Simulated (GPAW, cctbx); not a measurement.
# MgPdS3: deformation density and structure factors from DFT

Question: by how much does bonding change the X-ray structure factors of MgPdS3, how firmly does DFT give the change, and what does a routine refinement make of it?

The start was made by putting kin elements into a known structure type; the compound need not exist, or be stable, in this form. All numbers below are calculated.

## Step 1: Relax the structure

The density hangs on the geometry, so cell and atoms are relaxed first, with the symmetry held. The cutoff is set higher than for the density because stress converges slowly with plane waves.

Settings: GPAW 26.7.0, PBE, 570 eV, 3×3×3 k-points, Fermi–Dirac width 0.05 eV, BFGS to 0.03 eV/Å.

```text
cell
1.0
     4.381000000    0.000000000    0.000000000
     0.000000000    4.381000000    0.000000000
     0.000000000    0.000000000    4.381000000
Pd S Mg
1 3 1
Direct
0.500000000 0.500000000 0.500000000
0.500000000 0.000000000 0.500000000
0.000000000 0.500000000 0.500000000
0.500000000 0.500000000 0.000000000
0.000000000 0.000000000 0.000000000
```

```console
$ OMP_NUM_THREADS=1 mpirun -n 4 gpaw python run.py > gpaw.log
```

```text
BFGS:    0      -15.420985        3.122378
BFGS:    1      -15.809841        2.669350
BFGS:    2      -16.704320        1.330437
BFGS:    3      -17.055608        0.258682
BFGS:    4      -17.072475        0.034903
BFGS:    5      -17.072927        0.001269
cell  4.7319 4.7319 4.7319  90.00 90.00 90.00
volume 105.951 A^3, largest force 0.000 eV/A, largest stress 0.01 GPa
```

The cell moved far, while the k-mesh and basis were chosen for the start, so the final shape may be somewhat biased.

After 5 steps the volume has changed by +26.0 % and the energy by -1.652 eV; the largest stress left is 0.01 GPa. It took 21 s on 4 cores of Arm Neoverse V2 (shared host), peak memory 0.89 GiB.

Relaxed structure: Pm-3m (no. 221), a = 4.7319 Å, b = 4.7319 Å, c = 4.7319 Å, α = 90.00°, β = 90.00°, γ = 90.00°.

| atom | mult. | x | y | z |
| --- | --- | --- | --- | --- |
| Pd1 | 1 | 1/2 | 1/2 | 1/2 |
| S1 | 3 | 1/2 | 0 | 1/2 |
| Mg1 | 1 | 0 | 0 | 0 |

## Step 2: The all-electron density

X-rays see the whole electron density, so the PAW density is rebuilt with its core regions. Subtracting spherical free atoms from the same code cancels the cores and leaves the deformation density Δρ, the part due to bonding.

Settings: PBE, 450 eV, 4×4×4 k-points, Fermi–Dirac width 0.05 eV; primitive cell of 5 atoms.

```console
$ OMP_NUM_THREADS=1 mpirun -n 4 gpaw python run.py > gpaw.log
```

```text
|iter:   1|       0s |  -24.608757 | +0.35 |       |
|iter:   2|       0s |  -20.647297 | -0.72 | -0.82 |
|iter:   3|       1s |  -17.500322 | -0.38 | -0.92 |
...
|iter:   9|       3s |  -17.267739c| -5.87 | -3.68 |
|iter:  10|       3s |  -17.267745c| -6.82 | -4.16c|
|iter:  11|       4s |  -17.267745c| -7.65c| -4.86c|
```

```text
grid (48, 48, 48)  electrons 106.000  moved by bonding 1.189 e
deformation density beyond 0.5 A of the nuclei: max 0.266, min -0.709 e/A^3
atom        x       y       z   Voronoi charge  moment
Pd1    0.5000  0.5000  0.5000      0.449       0.00
S 2    0.5000  0.0000  0.5000     -0.332       0.00
S 3    0.0000  0.5000  0.5000     -0.332       0.00
S 4    0.5000  0.5000  0.0000     -0.332       0.00
Mg5    0.0000  0.0000  0.0000      0.547       0.00
mean inner potential of superposed free atoms 12.881 V
total magnetic moment 0.000 muB
```

Deformation density in a plane through the shortest contact of the Pd atom at the origin, in 0.01 e/Å³ (clipped at ±99); x from -1.6 to 4.0 Å, y from 2.4 down to -2.4 Å:

```text
  1   2   4   2   .   .   3   3   2   1   0   0   0   1   3   4
  1   2   3   0   .   .   1   2   1   1   0   0   0   1   2   2
  1   1   2   3   3   3   2   2   1   1   1   1   1   1   1   2
  1   1   2   4   5   5   3   1   1   1   2   2   2   1   1   2
  2   2  -1  -8 -26 -18  -4   1   2   2   3   4   2   2   2  -2
  3   4  -8 -11   . -14 -14  -2   5   0  -1   .  -1   4   3 -12
  3   6 -21 -83   .   . -62  -6   7  -2   .   .  -4   5   3 -34
  3   4  -8 -11   . -14 -14  -2   5   0  -1   .  -1   4   3 -12
  2   2  -1  -8 -26 -18  -4   1   2   2   3   4   2   2   2  -2
  1   1   2   4   5   5   3   1   1   1   2   2   2   1   1   2
  1   1   2   3   3   3   2   2   1   1   1   1   1   1   1   2
  1   2   3   0   .   .   1   2   1   1   0   0   0   1   2   2
  1   2   4   2   .   .   3   3   2   1   0   0   0   1   3   4
```

Atoms in or within 0.15 Å of the plane: Pd (0.0, 0.0), S (2.4, 0.0), S (0.0, 2.4), S (0.0, -2.4) Å. Dots mark points within about 0.45 Å of a nucleus; large values next to them are atomic features.

S gains most (-0.33 e) and Mg loses most (+0.55 e), as electronegativity suggests. Such charges fall far short of formal ones, since overlapping free atoms already put density on their neighbours. Along the shortest contact from the Pd atom at the map's origin, Pd–S at 2.37 Å, Δρ is +0.05 e/Å³ at the midpoint and highest, +0.07, 1.35 Å from Pd (points within 0.5 Å of a nucleus left out): a modest build-up. At the midpoints of other shortest contacts it is +0.01 (S–S, 3.35 Å) and 0.00 (S–Mg, 3.35 Å) e/Å³. Point values carry grid noise of about 0.01 e/Å³. The run needed 11 iterations, 7.4 s.

## Step 3: From the density to structure factors

The Fourier components of Δρ, added to those of the free atoms, give the static X-ray structure factors; the Mott–Bethe relation turns them into the Fourier components V of the potential that fast electrons feel.

```text
static structure factors of the conventional cell: F in electrons, V (Mott-Bethe) in volts
   h  k  l      d  |F| table  |F| free   |F| DFT   change   |V| free  |V| DFT  change %
   0  1  0  4.7319    46.546    46.405    46.515    0.110     3.482    3.376     -3.1
   0  1  1  3.3460    37.304    37.210    36.520   -0.690     2.320    2.654     14.4
   1  1  1  2.7320     5.399     5.525     5.861    0.336     2.736    2.628     -4.0
   0  2  0  2.3660    77.598    77.598    77.337   -0.262     6.878    6.941      0.9
   0  2  1  2.1162    37.044    37.056    36.856   -0.200     2.508    2.546      1.5
   1  2  1  1.9318    31.982    31.923    31.870   -0.053     1.627    1.635      0.5
   0  2  2  1.6730    66.218    66.231    66.078   -0.153     4.815    4.834      0.4
   1  2  2  1.5773    32.229    32.275    32.135   -0.139     1.908    1.923      0.8
   0  3  0  1.5773    32.229    32.275    32.088   -0.186     1.908    1.928      1.1
   0  3  1  1.4964    28.284    28.262    28.284    0.022     1.331    1.329     -0.2
   1  3  1  1.4267     2.844     2.808     2.766   -0.042     0.986    0.989      0.4
   2  2  2  1.3660    59.580    59.584    59.586    0.002     3.747    3.747     -0.0
   0  3  2  1.3124    29.349    29.410    29.413    0.003     1.534    1.534     -0.0
   1  3  2  1.2647    25.504    25.524    25.600    0.075     1.140    1.135     -0.5
```

The largest X-ray change is -0.69 e on 011, 1.9 % of |F|. For electrons V goes as (Z − F)/g², so a change of F counts against Z − F, which is small at low angle and wherever the atoms' terms cancel: |V| of 011 moves by +14.4 % (2.32 to 2.65 V) against -1.9 % in |F|. The last three rows change by 0.07 e or less, against 0.69 e at the top: the effect is concentrated at low angle. The tabulated Hartree–Fock atoms differ from the free DFT atoms by up to 0.14 e, so the choice of reference atom matters too.

## Step 4: Convergence

Cutoff and k-mesh: one is changed at a time, to find what the result needs.

| run | ΔF 011 (e) | ΔF 111 (e) | ΔF 020 (e) | q(S) (e) | moved (e) | time |
| --- | --- | --- | --- | --- | --- | --- |
| 450 eV 4×4×4 | -0.690 | +0.336 | -0.262 | -0.332 | 1.189 | 7.4 s |
| 250 eV 4×4×4 | -0.696 | +0.343 | -0.272 | -0.332 | 1.234 | 5.5 s |
| 350 eV 4×4×4 | -0.691 | +0.337 | -0.265 | -0.333 | 1.202 | 6.5 s |
| 750 eV 4×4×4 | -0.690 | +0.337 | -0.261 | -0.333 | 1.195 | 11 s |
| 450 eV 2×2×2 | -0.611 | +0.332 | -0.269 | -0.314 | 1.106 | 6 s |
| 450 eV 3×3×3 | -0.660 | +0.329 | -0.252 | -0.324 | 1.155 | 5.8 s |

Within 0.01 e of the base on all three: 350 eV 4×4×4 and 750 eV 4×4×4. The largest error, 0.079 e, comes with 450 eV 2×2×2. Times are from shared hosts.

## Step 5: Refining ordinary atoms against data with bonding

Routine crystallography fits spherical atoms. To see the bias, intensities are simulated from tabulated atoms plus the DFT change ΔF, so that bonding alone can misfit (3574 reflections of the full sphere, merged to the counts below, to 0.5 Å, 1 % proportional noise plus counting noise, assumed isotropic U as listed, Δρ smeared by the mean U) and refined with cctbx over different ranges.

| range | data | R1 | GooF | U Pd1 (true 0.0044) | U S1 (true 0.0063) | U Mg1 (true 0.0068) | largest shift (Å) | Δρ max, min (e/Å³) |
| --- | --- | --- | --- | --- | --- | --- | --- | --- |
| all data | 124 | 0.0033 | 1.89 | 0.0044 | 0.0063 | 0.0069 | 0.0000 | 0.12, -0.59 |
| low resolution, d > 0.84 | 33 | 0.0037 | 2.45 | 0.0040 | 0.0059 | 0.0065 | 0.0000 | 0.08, -0.16 |
| high order, d < 0.75 | 80 | 0.0029 | 1.39 | 0.0044 | 0.0063 | 0.0069 | 0.0000 | 0.20, -0.31 |
| occupancies free, d > 0.7 | 53 | 0.0034 | 2.24 | 0.0042 | 0.0064 | 0.0070 | 0.0000 | 0.07, -0.27 |

With all data GooF is 1.89, so the misfit of spherical atoms stands above the noise; the top residual peak lies 0.00 Å from Pd and 2.37 Å from S, on the atom. U of Pd1 is off by -9 % at low resolution and by +0 % from high-order data. Those still misfit (GooF 1.39): compact aspherical density near the nuclei scatters to high angle, so the cut doesn't remove it. Symmetry fixes every coordinate, so the shifts are zero by construction. With Pd1 held at 1 and the scale free, the other occupancies refine to S1 1.005(0.003) and Mg1 1.005(0.006), within three s.u. of full.

## Step 6: Answer

Bonding moves 1.19 e in the primitive cell of MgPdS3 and changes the structure factors of the conventional cell in the table above by at most 0.69 e (011, 1.9 %), and among reflections above 2 % of the strongest by up to 6.1 % (111). The shortest bond, Pd–S, has Δρ = +0.05 e/Å³ at its midpoint. Within 0.01 e of the base on all three: 350 eV 4×4×4 and 750 eV 4×4×4. The largest error, 0.079 e, comes with 450 eV 2×2×2. With all data GooF is 1.89, so the misfit of spherical atoms stands above the noise. Limits: static density, frozen cores, no spin–orbit coupling.

[Outputs are excerpts: Python notices, other lines and further rows are left out; steps that failed or that the build refused (PBEsol, TPSS) are not shown.]

[Logs are printed without paths, hosts, clocks, repeated set-up lines and the standing remarks that a program may print on its own settings, such as how far it seeks lower states.]
